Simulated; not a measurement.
# Calculated records

```
Simulated STM of Fe monolayer on Cu(100), started ferromagnetic
1.0
     3.61000    0.00000    0.00000
     0.00000    3.61000    0.00000
     0.00000    0.00000   24.22000
Cu Fe
8 2
Direct
  0.00000 0.00000 0.35095
  0.50000 0.50000 0.35095
  0.00000 0.50000 0.42547
  0.50000 0.00000 0.42547
  0.00000 0.00000 0.50094
  0.50000 0.50000 0.50094
  0.00000 0.50000 0.57685
  0.50000 0.00000 0.57685
  0.00000 0.00000 0.65227
  0.50000 0.50000 0.65227
# method: plane-wave DFT, PBE, built-in PAW; Tersoff-Hamann images (and 1 further level or step)
# program: unnamed code
# settings of one run: cutoff 420 eV, 16×16×1 k-mesh, Fermi-Dirac occupations, smearing width 0.05 eV, collinear spin, surface Fe monolayer on Cu(100), started ferromagnetic, biases (-0.1, -0.5, -1, 0.1, 0.5, 1) V, heights (3.5) Å, PAW set soft 2, starting moments 0 0 0 0 0 0 0 0 3 3 μB
# cost: 4 runs, 4.4 min in all on 4 threads of Intel Xeon Platinum 8488C (Sapphire Rapids), shared host (the runs of this entry)
# notes: The run is spin-polarised, with a total moment of 5.65 μB a cell (absolute 6.28). The program’s warnings: published levels not confirmed and xc potential rough in thin density. Windows of 0.1 eV or less hold few states of the mesh, so their images are sensitive to sampling. The in-plane cell was held at the value typed in, not relaxed.
# work function: 4.54 eV
# filled states, sample bias -0.1 V, setpoint the mean density at 3.5 Å: corrugation 0.011 Å, highest over Cu
# filled states, sample bias -0.5 V, setpoint the mean density at 3.5 Å: corrugation 0.039 Å, highest over Cu
# filled states, sample bias -1 V, setpoint the mean density at 3.5 Å: corrugation 0.046 Å, highest over Cu
# empty states, sample bias +0.1 V, setpoint the mean density at 3.5 Å: corrugation 0.011 Å, highest over Fe
# empty states, sample bias +0.5 V, setpoint the mean density at 3.5 Å: corrugation 0.010 Å, highest over Fe
# empty states, sample bias +1 V, setpoint the mean density at 3.5 Å: corrugation 0.039 Å, highest over Fe
```

[Logs are printed without paths, hosts, clocks, repeated set-up lines and the standing remarks that a program may print on its own settings, such as how far it seeks lower states.]

[Hosts, paths, dates, database ids (printed as entryN), source tags and the programs' standing remarks are cut or masked in the printed files.]
